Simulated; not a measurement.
# Phonon-limited resistivity of TaZnB in the AlB2 type

Question: is the lattice of TaZnB in the AlB2 type stable, and if so, what are its coupling constant and resistivity?

Method: DFT PBEsol, scalar-relativistic, plane waves, PAW; PAW set soft_1.

The structure was built from a prototype and need not be the compound's stable phase.

**1. The starting structure**

Symmetry: P-6m2, No. 187, hexagonal system. Conventional cell: a = 3.538 Å, b = 3.538 Å, c = 3.715 Å, α = 90.00°, β = 90.00°, γ = 120.00°. Ta has 6 Zn at 2.76 Å and 6 B at 2.76 Å nearest. B has 3 Zn at 2.04 Å and 6 Ta at 2.76 Å nearest. Zn has 3 B at 2.04 Å and 6 Ta at 2.76 Å nearest. Farther neighbours are not listed.

**2. Rough relaxation**

The start is far from rest, so a relaxation with loose thresholds does the first part.

input.yaml reads:

```yaml
crystal:
  lattice:
    - [3.53763, 0.0, 0.0]
    - [-1.76881, 3.06367, 0.0]
    - [0.0, 0.0, 3.71451]
  atoms:
    - { symbol: Ta, position: [0.0, 0.0, 0.0] }
    - { symbol: B, position: [0.33333333, 0.66666667, 0.5] }
    - { symbol: Zn, position: [0.66666667, 0.33333333, 0.5] }
kpoints:
  mp_grid: { grid: [6, 6, 6] }
hamiltonian:
  xc: pbesol
  pseudopotentials: { kind: paw, paw: { folder: soft_1 }, xc_functional: pbe }
scf:
  occupations: { method: gaussian, width: 0.1 }
output:
  forces: true
  stress: true
  eigenvalues: true
relax:
  adjacent_minimum: "off"
  f_tol: 0.05
  max_steps: 80
  cell: { stress_tol: 0.5 }
```

Run with:

```bash
dft run input.yaml --threads 4 --pin off --max-ram 12288MiB --backend cpu --events-out ev --progress --plain --runs-dir out
```

Numbers of over 12 decimals in the logs are rounded to 6 here.

The log of the run:

```text
The last accepted step is kept in <dir> (removed where the run ends without a failure and the disk answers)
Engine: dft, x86_64-unknown-linux-gnu
Pseudopotentials: kind: paw
Pseudopotential: Ta, paw, valence charge 13, recommended cutoff 420 eV (normal), soft_1/Ta.paw
Pseudopotential: B, paw, valence charge 3, recommended cutoff 420 eV (normal), soft_1/B.paw
Pseudopotential: Zn, paw, valence charge 12, recommended cutoff 420 eV (normal), soft_1/Zn.paw
Functional definition: PBEsol
  exchange = pbesol_x
  correlation = pbesol_c
Crystal: 3 atoms, lattice volume = 40.258 Å³
Basis set: ecut = 420 eV, 787 PW (Γ), exchange–correlation on 48×48×50 points (8 copies of the dense FFT grid, shifted against one another)
Bands: 18, of which v1, the nominal top of the filled ones, is band 14 counted from 1 (13 counted from 0)
Symmetry: 12 space group operations
Space group: P-6m2 (ITA 187), of the structure as read, at distance tolerance 3.4e-5 Å
k-points: 28 of 216 (time reversal used)
Non-local potential: Ta, projectors of the file, l = 0: 3, l = 1: 2, l = 2: 2, l = 3: 1
Non-local potential: B, projectors of the file, l = 0: 2, l = 1: 2, l = 2: 1
Non-local potential: Zn, projectors of the file, l = 0: 2, l = 1: 2, l = 2: 3, l = 3: 1
PAW form: soft (Blöchl's): semilocal exchange-correlation on the pseudo side does not see the compensation charge
PAW frozen core: Ta, regenerated for the run's functional, and the local potential with it (the file was generated under x = pbe(κ = 0.804, μ = 0.219515), c = pbe(β = 0.066725))
PAW frozen core: B, regenerated for the run's functional, and the local potential with it (the file was generated under x = pbe(κ = 0.804, μ = 0.219515), c = pbe(β = 0.066725))
PAW frozen core: Zn, regenerated for the run's functional, and the local potential with it (the file was generated under x = pbe(κ = 0.804, μ = 0.219515), c = pbe(β = 0.066725))
PAW one-centre angular grid: Ta, 590 points (default); XC on 64 Gauss nodes
PAW one-centre angular grid: B, 110 points (default); XC on 64 Gauss nodes
PAW one-centre angular grid: Zn, 590 points (default); XC on 64 Gauss nodes
Initial density: superposition of atomic densities (chi_scale 0.1, normalization cell, long waves kept (reshape's long-wave potential 0.00 eV rms))
Initial wavefunctions: pseudopotential atomic-orbital guess
Functional: x = pbesol(κ = 0.804, μ = 0.123457), c = pbesol(β = 0.046)
SCF iter   1: F=—  HF=-13241.988635 eV  |F-HF|=—  |Δ(HF+E_count)|=         —  Δρ=1.24e-1  dr2=5.41e0  ethr=3.10e-3  ⟨swp⟩=5.0  Hψ=2640  notcnv=0
preconditioner: auto → none  [insulator: Δε(μ)=0.211 eV  Ē_g=7.722 eV  σ=0.100 eV  W_gap=0.58  n_scr=8 (ndim 8)  ℏωp=26.2 eV  f_vac=0.000  D(μ)=0.63/eV (n_scr^D=0)  ε∞_Penn≈12.5]
SCF iter   2: F=—  HF=-13240.724751 eV  |F-HF|=—  |Δ(HF+E_count)|=    1.26e0  Δρ=2.31e-2  dr2=1.58e-1  ethr=3.10e-3  ⟨swp⟩=2.8  Hψ=1153  notcnv=0
SCF iter   3: F=—  HF=-13240.662674 eV  |F-HF|=—  |Δ(HF+E_count)|=   6.21e-2  Δρ=1.03e-2  dr2=3.66e-2  ethr=5.65e-4  ⟨swp⟩=2.0  Hψ=1105  notcnv=0
SCF iter   4: F=—  HF=-13240.656681 eV  |F-HF|=—  |Δ(HF+E_count)|=   5.99e-3  Δρ=2.46e-3  dr2=8.47e-4  ethr=1.31e-4  ⟨swp⟩=2.0  Hψ=745  notcnv=0
SCF iter   5: F=—  HF=-13240.657296 eV  |F-HF|=—  |Δ(HF+E_count)|=   6.16e-4  Δρ=1.00e-3  dr2=2.58e-4  ethr=3.02e-6  ⟨swp⟩=2.1  Hψ=842  notcnv=0
SCF iter   6: F=—  HF=-13240.657262 eV  |F-HF|=—  |Δ(HF+E_count)|=   3.38e-5  Δρ=1.56e-4  dr2=1.46e-5  ethr=9.22e-7  ⟨swp⟩=2.0  Hψ=773  notcnv=0
SCF iter   7: F=—  HF=-13240.657259 eV  |F-HF|=—  |Δ(HF+E_count)|=   2.97e-6  Δρ=1.07e-5  dr2=3.31e-8  ethr=3.57e-10  ⟨swp⟩=4.6  Hψ=2804  notcnv=0
SCF iter   8: F=-13240.657259 eV  HF=-13240.657259 eV  |F-HF|=5.29e-10  |Δ(HF+E_count)|=   5.87e-9  Δρ=1.30e-6  dr2=8.62e-10  ethr=1.18e-10  ⟨swp⟩=2.0  Hψ=1777  notcnv=0
SCF 1 converged in 8 iterations: F = -13240.657259 eV  dr2 = 8.62e-10
  greatest PAW one-centre occupation: 0.999 electrons in one spin orbital (limit 2), on the Ta atom at site 0 (counted from 0), in its partial waves of l = 0
relax step   1: F+E_penalty+E_count = -13240.65725949 eV  Δ(F+E_penalty+E_count) = +0.000e0 eV  max|allowed force component| = 8.018e-17 eV/Å  Δτ_max = 0.0000 Å  P = -19.368 GPa  Ω = 40.258 Å³  (8 SCF iters, dr2 threshold 1.00e-7 eV, accepted)
Crystal: 3 atoms, lattice volume = 37.413 Å³
Basis set: ecut = 420 eV, 725 PW (Γ), exchange–correlation on 48×48×50 points (8 copies of the dense FFT grid, shifted against one another)
Initial density: handed on by an earlier stage of this run
Initial wavefunctions: those handed on with the density
iter 1 solved again at ethr=1.72e-4 eV; its pass at ethr=3.10e-3 eV (dr2=4.83e-2 eV) is discarded
SCF iter   1: F=—  HF=-13241.024583 eV  |F-HF|=—  |Δ(HF+E_count)|=         —  Δρ=1.19e-2  dr2=4.99e-2  ethr=1.72e-4  ⟨swp⟩=1.0  Hψ=3093  notcnv=0
preconditioner: auto → none  [insulator: Δε(μ)=0.201 eV  Ē_g=8.829 eV  σ=0.100 eV  W_gap=0.74  n_scr=8 (ndim 8)  ℏωp=27.1 eV  f_vac=0.000  D(μ)=0.54/eV (n_scr^D=0)  ε∞_Penn≈10.5]
SCF iter   2: F=—  HF=-13241.011505 eV  |F-HF|=—  |Δ(HF+E_count)|=   1.31e-2  Δρ=4.45e-3  dr2=3.33e-3  ethr=1.72e-4  ⟨swp⟩=2.0  Hψ=891  notcnv=0
SCF iter   3: F=—  HF=-13241.010250 eV  |F-HF|=—  |Δ(HF+E_count)|=   1.25e-3  Δρ=1.01e-3  dr2=3.48e-4  ethr=1.19e-5  ⟨swp⟩=2.0  Hψ=894  notcnv=0
SCF iter   4: F=—  HF=-13241.010279 eV  |F-HF|=—  |Δ(HF+E_count)|=   2.90e-5  Δρ=4.78e-4  dr2=3.12e-5  ethr=1.24e-6  ⟨swp⟩=2.0  Hψ=773  notcnv=0
SCF iter   5: F=—  HF=-13241.010312 eV  |F-HF|=—  |Δ(HF+E_count)|=   3.33e-5  Δρ=1.26e-4  dr2=4.17e-6  ethr=1.12e-7  ⟨swp⟩=2.0  Hψ=752  notcnv=0
SCF iter   6: F=-13241.010312 eV  HF=-13241.010312 eV  |F-HF|=5.62e-8  |Δ(HF+E_count)|=   1.33e-7  Δρ=1.21e-5  dr2=4.70e-8  ethr=1.07e-9  ⟨swp⟩=3.9  Hψ=2354  notcnv=0
SCF 2 converged in 6 iterations: F = -13241.010312 eV  dr2 = 4.70e-8
relax step   2: F+E_penalty+E_count = -13241.01031194 eV  Δ(F+E_penalty+E_count) = -3.531e-1 eV  max|allowed force component| = 6.168e-17 eV/Å  Δτ_max = 0.0000 Å  P = -8.550 GPa  Ω = 37.413 Å³  energy of the carried Pulay correction = +1.321e-3 eV  (6 SCF iters, dr2 threshold 3.00e-7 eV, accepted)
Crystal: 3 atoms, lattice volume = 35.532 Å³
Basis set: ecut = 420 eV, 677 PW (Γ), exchange–correlation on 48×48×50 points (8 copies of the dense FFT grid, shifted against one another)
iter 1 solved again at ethr=9.13e-5 eV; its pass at ethr=3.10e-3 eV (dr2=2.56e-2 eV) is discarded
SCF iter   1: F=—  HF=-13241.127547 eV  |F-HF|=—  |Δ(HF+E_count)|=         —  Δρ=8.20e-3  dr2=2.59e-2  ethr=9.13e-5  ⟨swp⟩=1.3  Hψ=3541  notcnv=0
preconditioner: auto → none  [insulator: Δε(μ)=0.131 eV  Ē_g=9.236 eV  σ=0.100 eV  W_gap=0.64  n_scr=8 (ndim 8)  ℏωp=27.9 eV  f_vac=0.000  D(μ)=0.55/eV (n_scr^D=0)  ε∞_Penn≈10.1]
SCF iter   2: F=—  HF=-13241.119461 eV  |F-HF|=—  |Δ(HF+E_count)|=   8.09e-3  Δρ=3.01e-3  dr2=1.18e-3  ethr=9.13e-5  ⟨swp⟩=2.0  Hψ=884  notcnv=0
SCF iter   3: F=—  HF=-13241.119057 eV  |F-HF|=—  |Δ(HF+E_count)|=   4.04e-4  Δρ=7.63e-4  dr2=1.33e-4  ethr=4.21e-6  ⟨swp⟩=2.5  Hψ=1053  notcnv=0
SCF iter   4: F=—  HF=-13241.119074 eV  |F-HF|=—  |Δ(HF+E_count)|=   1.70e-5  Δρ=3.83e-4  dr2=1.53e-5  ethr=4.77e-7  ⟨swp⟩=2.1  Hψ=771  notcnv=0
SCF iter   5: F=—  HF=-13241.119098 eV  |F-HF|=—  |Δ(HF+E_count)|=   2.34e-5  Δρ=1.47e-4  dr2=3.02e-6  ethr=5.47e-8  ⟨swp⟩=2.0  Hψ=793  notcnv=0
SCF iter   6: F=-13241.119099 eV  HF=-13241.119099 eV  |F-HF|=1.37e-8  |Δ(HF+E_count)|=   1.45e-6  Δρ=2.48e-5  dr2=7.72e-8  ethr=1.07e-9  ⟨swp⟩=4.8  Hψ=2900  notcnv=0
SCF 3 converged in 6 iterations: F = -13241.119099 eV  dr2 = 7.72e-8
relax step   3: F+E_penalty+E_count = -13241.11909903 eV  Δ(F+E_penalty+E_count) = -1.088e-1 eV  max|allowed force component| = 8.327e-17 eV/Å  Δτ_max = 0.0000 Å  P = +1.378 GPa  Ω = 35.532 Å³  energy of the carried Pulay correction = +2.230e-3 eV  (6 SCF iters, dr2 threshold 3.00e-7 eV, accepted)
[...]
relax step   4: F+E_penalty+E_count = -13241.12145083 eV  Δ(F+E_penalty+E_count) = -2.352e-3 eV  max|allowed force component| = 1.203e-16 eV/Å  Δτ_max = 0.0000 Å  P = -0.078 GPa  Ω = 35.733 Å³  energy of the carried Pulay correction = +2.118e-3 eV  (6 SCF iters, dr2 threshold 3.00e-7 eV, accepted)
Basis set: ecut = 420 eV, 689 PW (Γ), exchange–correlation on 48×48×48 points (8 copies of the dense FFT grid, shifted against one another)
Initial wavefunctions: pseudopotential atomic-orbital guess (no wavefunctions were taken with the density)
iter 1 solved again at ethr=1.09e-7 eV; its pass at ethr=3.10e-3 eV (dr2=3.06e-5 eV) is discarded
SCF iter   1: F=—  HF=-13241.119921 eV  |F-HF|=—  |Δ(HF+E_count)|=         —  Δρ=2.38e-4  dr2=4.92e-6  ethr=1.09e-7  ⟨swp⟩=3.2  Hψ=3999  notcnv=0
preconditioner: auto → none  [insulator: Δε(μ)=0.165 eV  Ē_g=9.306 eV  σ=0.100 eV  W_gap=0.76  n_scr=8 (ndim 8)  ℏωp=27.8 eV  f_vac=0.000  D(μ)=0.46/eV (n_scr^D=0)  ε∞_Penn≈9.9]
SCF iter   2: F=—  HF=-13241.119909 eV  |F-HF|=—  |Δ(HF+E_count)|=   1.13e-5  Δρ=1.94e-4  dr2=4.92e-6  ethr=1.76e-8  ⟨swp⟩=2.0  Hψ=709  notcnv=0
SCF iter   3: F=—  HF=-13241.119910 eV  |F-HF|=—  |Δ(HF+E_count)|=   8.62e-7  Δρ=1.37e-4  dr2=3.67e-6  ethr=1.76e-8  ⟨swp⟩=2.0  Hψ=779  notcnv=0
SCF iter   4: F=—  HF=-13241.119911 eV  |F-HF|=—  |Δ(HF+E_count)|=   1.28e-6  Δρ=5.51e-6  dr2=4.01e-9  ethr=1.31e-8  ⟨swp⟩=2.0  Hψ=712  notcnv=0
SCF iter   5: F=—  HF=-13241.119911 eV  |F-HF|=—  |Δ(HF+E_count)|=   5.06e-7  Δρ=1.07e-6  dr2=3.81e-10  ethr=1.43e-11  ⟨swp⟩=2.1  Hψ=791  notcnv=0
SCF iter   6: F=-13241.119911 eV  HF=-13241.119911 eV  |F-HF|=1.46e-11  |Δ(HF+E_count)|=  7.64e-11  Δρ=2.32e-7  dr2=2.02e-11  ethr=1.36e-12  ⟨swp⟩=2.2  Hψ=1803  notcnv=0
SCF 5 converged in 6 iterations: F = -13241.119911 eV  dr2 = 2.02e-11
relax step   5: F+E_penalty+E_count = -13241.11991088 eV  Δ(F+E_penalty+E_count) = +1.540e-3 eV  max|allowed force component| = 1.110e-16 eV/Å  Δτ_max = 0.0000 Å  P = -0.101 GPa  Ω = 35.733 Å³  stress off target by 2.01e-1 GPa  SCF on the basis re-selected at this cell (its energy is not comparable with the rows above)  (6 SCF iters)
basis re-selected at this cell: Δ(F+E_penalty+E_count) = +1.540e-3 eV, ΔP = -0.023 GPa vs the last step (what re-selecting the basis moved, of the pressure what is left beyond the Pulay correction that the steps carried, after the strain that the cell walked since its last selection, with what the two solves' SCF thresholds leave and, on support functions, any second-order correction that the steps lacked; it is no measure of the basis error at this ecutwfc). The dense FFT grid was sized anew with the basis: this SCF ran on 24×24×24 points, the steps before it on 24×24×25, so part of this shift can come from that change (see relax.cell in the input reference). [rest of the remark cut]
SCF converged after 6 iterations
Free energy (F): -13241.119911 eV
Harris-Foulkes:  -13241.119911 eV  (|F-HF|=1.46e-11)
Internal energy: -13241.117618 eV  (E = F + TS)
E sigma→0 (E₀):  -13241.118764 eV
Entropy (-TS):   -0.002293 eV (-0.764 meV/atom)
Fermi energy:    16.609482 eV
--- Per-component energies (eV) ---
  E_band       = -7.427877
  E_kinetic    = 593.333425
  E_local      = -2297.973012  (includes V_loc(G=0)·N_el)
  E_nonlocal   = 812.624622
  E_hartree    = 866.527281
  E_xc         = -432.024417
  E_vxc        = -327.106607  (∫ρ·V_xc dr)
  E_paw        = -10112.269890  (= ΣΔE_a)
  E_vpaw       = -521.360726  (= ΣTr[D̂ρ^β])
  E_aug_tail   = -0.000155  (compensation charges beyond the density's cutoff)
  E_ewald      = -2672.361250
  E_core_change = 1.025780  (= ΣΔE_core)
  E_smearing   = -0.002293  (= −TS)
  E_closure    = 0.000000  (closes the sum)
  Σ components = -13241.119911   (vs F -13241.119911, Δ=0.00e0)
--- Forces (eV/Å), atoms counted from 1 ---
  atom   1  Ta    -0.00000000    -0.00000000     0.00000000
  atom   2  B     -0.00000000    -0.00000000     0.00000000
  atom   3  Zn     0.00000000     0.00000000     0.00000000
  max |Σ_I F_I| component: 5.55e-17 eV/Å
--- Stress (GPa, compression-positive) ---
       -0.201285       0.000000       0.000000
        0.000000      -0.201285       0.000000
        0.000000       0.000000       0.099406
  P = ⅓ Tr σ = -0.1011 GPa (-1.011 kbar)
--- Band table (eV; the first three rows and the last of 28) ---
  k-point 0: bands = [... 10 lower, 14.2304, 14.2304, 14.5374, 16.5246, 18.4888, 18.4888, 20.3880, 21.0055]
  k-point 1: bands = [... 10 lower, 13.5457, 14.6011, 14.6011, 16.8109, 17.5583, 17.5583, 20.6911, 21.0534]
  k-point 2: bands = [... 10 lower, 11.3223, 15.6390, 15.6390, 16.5218, 16.5218, 18.2346, 19.4954, 19.4954]
  k-point 27: bands = [... 10 lower, 9.9982, 13.0820, 13.4183, 14.1079, 19.0853, 20.8138, 20.9297, 21.3467]
--- Relaxed structure (4 steps of the walk, 4 accepted, 1 SCFs on fresh bases) ---
  F+E_penalty+E_count = -13241.11991088 eV   max|allowed force component| = 1.110e-16 eV/Å   (the final SCF, on the basis selected at the relaxed cell)
  cell:  # Å, volume = 35.7327 Å³
    - [3.519323, -2.8718162391576607e-6, 0.0]
    - [-1.759659, 3.047825, 0.0]
    - [0.0, 0.0, 3.331325]
  atoms:
    - { symbol: Ta, position: [0, 0, 0.0] }
    - { symbol: B, position: [0.333333, 0.666667, 0.5] }
    - { symbol: Zn, position: [0.666667, 0.333333, 0.5] }
```

The job ended after 1.5 s (4 threads of AMD EPYC 9R45 (Zen 5), shared host; peak memory 0.5 GiB).

Step by step:

| step | energy less that of the first step (eV) | largest force component (eV/Å) | pressure (GPa) | volume (Å³) |
| --- | --- | --- | --- | --- |
| 1 | 0.0000 | 0.0000 | -19.37 | 40.26 |
| 2 | -0.3531 | 0.0000 | -8.55 | 37.41 |
| 3 | -0.4618 | 0.0000 | 1.38 | 35.53 |
| 4 | -0.4642 | 0.0000 | -0.08 | 35.73 |
| 5* | -0.4627 | 0.0000 | -0.10 | 35.73 |

Relaxation steps marked * repeat the geometry before them on a plane-wave basis chosen anew for their cell, so energy and pressure can jump there.

The run keeps the 12 symmetry operations that it works with, so distortions that break them were not tested.

| conventional cell, symmetrised | before | after | change |
| --- | --- | --- | --- |
| a (Å) | 3.538 | 3.519 | -0.5 % |
| b (Å) | 3.538 | 3.519 | -0.5 % |
| c (Å) | 3.715 | 3.331 | -10.3 % |
| volume (Å³/atom) | 13.42 | 11.91 | -11.2 % |

The relaxed structure:

```
Ta B Zn
1.0
     3.51932    0.00000    0.00000
    -1.75966    3.04782    0.00000
     0.00000    0.00000    3.33133
Ta B Zn
1 1 1
Cartesian
  0.0000 0.0000 0.0000
  0.0000 2.0319 1.6657
  1.7597 1.0159 1.6657
```

Numbers from this step:

```yaml
pressure: -0.1011 GPa
volume_per_atom: 11.91 Å³/atom
metallic_on_mesh: yes
gap_on_the_k_mesh: 0 eV
```

The largest force is now zero by symmetry and the largest stress component 0.20 GPa.

**3. Relaxing cell and atoms**

Lattice constant and positions set the bands and the force constants, so the cell is relaxed first.

input.yaml, the sections that differ from step 2:

```yaml
crystal:
  lattice:
    - [3.5193231814, -2.8718e-06, 0.0]
    - [-1.7596591036, 3.0478247151, 0.0]
    - [0.0, 0.0, 3.3313250402]
  atoms:
    - { symbol: Ta, position: [0.0, 0.0, 0.0] }
    - { symbol: B, position: [0.3333333333, 0.6666666667, 0.5] }
    - { symbol: Zn, position: [0.6666666667, 0.3333333333, 0.5] }
kpoints:
  mp_grid: { grid: [9, 9, 10] }
relax:
  adjacent_minimum: "off"
  f_tol: 0.005
  max_steps: 80
  cell: { stress_tol: 0.05 }
# hamiltonian, scf, output: as in step 2
```

The log of the run:

```text
[the first part of the log is left out]
  E_paw        = -10112.211420  (= ΣΔE_a)
  E_vpaw       = -521.278169  (= ΣTr[D̂ρ^β])
  E_aug_tail   = -0.000142  (compensation charges beyond the density's cutoff)
  E_ewald      = -2672.722706
  E_core_change = 1.025780  (= ΣΔE_core)
  E_smearing   = -0.002662  (= −TS)
  E_closure    = 0.000000  (closes the sum)
  Σ components = -13241.122791   (vs F -13241.122791, Δ=0.00e0)
[...]
--- Stress (GPa, compression-positive) ---
       -0.009749       0.000000      -0.000000
        0.000000      -0.009749       0.000000
        0.000000       0.000000       0.005020
  P = ⅓ Tr σ = -0.0048 GPa (-0.048 kbar)
--- Band table (eV; the first three rows and the last of 72) ---
[...]
--- Relaxed structure (4 steps of the walk, 4 accepted, 1 SCFs on fresh bases) ---
[...]
cell:  # Å, volume = 35.7202 Å³
    - [3.512757, -2.8664696058797595e-6, 0]
    - [-1.756376, 3.042138, 0]
    - [0, 0, 3.342625]
  atoms:
    - { symbol: Ta, position: [0, 0, 0] }
    - { symbol: B, position: [0.333333, 0.666667, 0.500000] }
    - { symbol: Zn, position: [0.666667, 0.333333, 0.500000] }
```

It took 2.5 s on 4 threads; peak memory 0.56 GiB; 8.4 s of CPU time.

The steps of the relaxation:

| step | energy less that of the first step (eV) | largest force component (eV/Å) | pressure (GPa) | volume (Å³) |
| --- | --- | --- | --- | --- |
| 1 | 0.0000 | 0.0000 | -0.15 | 35.73 |
| 2 | -0.0003 | 0.0000 | -0.50 | 35.80 |
| 3 | -0.0005 | 0.0000 | -0.14 | 35.74 |
| 4 | -0.0005 | 0.0000 | 0.00 | 35.72 |
| 5 | -0.0005 | 0.0000 | 0.00 | 35.72 |

The log counts 1 steps on a newly chosen plane-wave basis, not all of them marked here; energy and pressure can jump at such steps.

| conventional cell, symmetrised | before | after | change |
| --- | --- | --- | --- |
| a (Å) | 3.519 | 3.513 | -0.2 % |
| b (Å) | 3.519 | 3.513 | -0.2 % |
| c (Å) | 3.331 | 3.343 | +0.3 % |
| volume (Å³/atom) | 11.91 | 11.91 | -0.0 % |

The relaxed structure:

```xyz
3
Lattice="3.5128 0.0000 0.0000 -1.7564 3.0421 0.0000 0.0000 0.0000 3.3426" Properties=species:S:1:pos:R:3 pbc="T T T"
Ta    0.0000    0.0000    0.0000
B     0.0000    2.0281    1.6713
Zn    1.7564    1.0140    1.6713
```

This step gave:

```yaml
pressure: -0.004826 GPa
```

The largest force is now zero by symmetry and the largest stress component 0.0097 GPa.

**4. Tight relaxation**

No force is left; the cell is relaxed once more with another smearing and tight thresholds.

input.yaml, the sections that differ from step 3:

```yaml
crystal:
  lattice:
    - [3.5127568376, -2.8665e-06, 0.0]
    - [-1.7563759363, 3.0421380919, 0.0]
    - [0.0, 0.0, 3.3426250835]
  atoms:
    - { symbol: Ta, position: [0.0, 0.0, 0.0] }
    - { symbol: B, position: [0.3333333333, 0.6666666667, 0.5] }
    - { symbol: Zn, position: [0.6666666667, 0.3333333333, 0.5] }
kpoints:
  mp_grid: { grid: [9, 9, 8] }
scf:
  occupations: { method: methfessel_paxton, width: 0.2 }
relax:
  adjacent_minimum: "off"
  f_tol: 0.001
  max_steps: 60
  cell: { stress_tol: 0.01 }
# hamiltonian, output: as in step 3
```

The log of the run:

```text
[the first part of the log is left out]
  E_paw        = -10112.221031  (= ΣΔE_a)
  E_vpaw       = -521.292634  (= ΣTr[D̂ρ^β])
  E_aug_tail   = -0.000142  (compensation charges beyond the density's cutoff)
  E_ewald      = -2672.722706
  E_core_change = 1.025780  (= ΣΔE_core)
  E_smearing   = 0.000830  (= −TS)
  E_closure    = 0.000000  (closes the sum)
  Σ components = -13241.121350   (vs F -13241.121350, Δ=0.00e0)
[...]
--- Stress (GPa, compression-positive) ---
        0.000735       0.000000       0.000000
        0.000000       0.000735      -0.000000
        0.000000      -0.000000       0.002830
  P = ⅓ Tr σ = 0.0014 GPa (0.014 kbar)
--- Band table (eV; the first three rows and the last of 60) ---
[...]
--- Relaxed structure (1 steps of the walk, 1 accepted, 1 SCFs on fresh bases) ---
[...]
cell:  # Å, volume = 35.7202 Å³
    - [3.512757, -2.8665220434559252e-6, 0.0]
    - [-1.756376, 3.042138, 0.0]
    - [0.0, 0.0, 3.3426250835]
  atoms:
    - { symbol: Ta, position: [0.0, 0.0, 0.0] }
    - { symbol: B, position: [0.333333, 0.666667, 0.500000] }
    - { symbol: Zn, position: [0.666667, 0.333333, 0.500000] }
```

Wall time 0.99 s (4 threads); peak memory 0.54 GiB.

Little changed from the start: no atom moved by 0.005 Å and no cell edge by 0.1 %.

Numbers from this step:

```yaml
pressure: 0.001433 GPa
```

The largest force is now zero by symmetry and the largest stress component 0.0028 GPa, small enough for phonons.

(Continued in part 2 of 3.)

[Logs are printed without paths, hosts, clocks, repeated set-up lines and the standing remarks that a program may print on its own settings, such as how far it seeks lower states.]

[Hosts, paths, dates, database ids (printed as entryN), source tags and the programs' standing remarks are cut or masked in the printed files.]
